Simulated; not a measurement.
# AlCl3 monolayer: dipole of the cell against applied field, fitted and tested on a withheld row

System: AlCl3 monolayer, 6 Cl and 2 Al in the cell. Cell as run: a = 5.951, b = 5.951, c = 20.669 Å, angles 90.0, 90.0, 120.0°, 8 atoms. From the study “AlCl3 monolayer in a perpendicular field”.

Method: plane-wave DFT, PBE-D3(BJ), built-in PAW; response to a field along the normal, atoms held. The program's warnings: xc potential rough in thin density. Semilocal functionals give gaps that are too small, and excitons are not included.

Results; the value marked ? is withheld:

```tsv
applied field (V/Å)	dipole of the cell (e·Å)
-0.05	-0.0326
0	0.0000
0.05	0.0326
0.1	?
0.2	0.1304
0.3	0.1956
```

Q: What dipole of the cell should the row at applied field = 0.1 V/Å hold? Fit a suitable law to the other rows.

**Law.** In a weak field the induced dipole is proportional to the field, so the points should lie on a straight line whose intercept is the permanent dipole. In symbols, p = c0 + c1 F, with dipole of the cell in e·Å.

**Fit.** Least squares on 5 rows: the means are 0.1 for F and 0.0652 for the value; the sums about the means are Sxx = 0.085 and Sxy = 0.05542. So c1 = Sxy/Sxx = 0.652 and c0 = 0.0652 − c1 × 0.1 = 0.

```tsv
applied field (V/Å)	computed	fit	computed − fit
-0.05	-0.0326	-0.03260	0.00000
0	0.0000	0.00000	0.00000
0.05	0.0326	0.03260	0.00000
0.2	0.1304	0.13040	0.00000
0.3	0.1956	0.19560	0.00000
```

The slope, 0.652 e Å²/V, is the response of the cell; times 14.40 eV Å it is a polarisability volume α of 9.39 Å³. Over the cell's area of 30.67 Å², 4πα/A = 3.85 Å, which in a slab model is d (1 − 1/ε).

**Prediction.** At applied field = 0.1 V/Å the law predicts 0.06520 e·Å. The computed value is 0.0652 e·Å, within one unit of its last digit of the prediction. The row lies between fitted rows, so this is an interpolation. The miss is of the size of the rounding of the printed values.

Measured cost of this study's runs, whether or not they are used above (PBE-D3(BJ), AlCl3, 8 atoms, k-mesh 12×12×1, cutoff 420 eV), all on 2 threads of Arm Neoverse V2, shared host:

| run | runs | wall time |
| --- | --- | --- |
| SCF, bands and DOS | 2 | 61 to 63 s each |
| SCF and bands | 4 | 37 to 38 s each |

[Logs are printed without paths, hosts, clocks, repeated set-up lines and the standing remarks that a program may print on its own settings, such as how far it seeks lower states.]

[Hosts, paths, dates, database ids (printed as entryN), source tags and the programs' standing remarks are cut or masked in the printed files.]

[Maps of the electrostatic potential energy from the program leave out the sawtooth potential of an applied field or a dipole correction, so their vacuum need not be flat; planar profiles and work functions include it.]
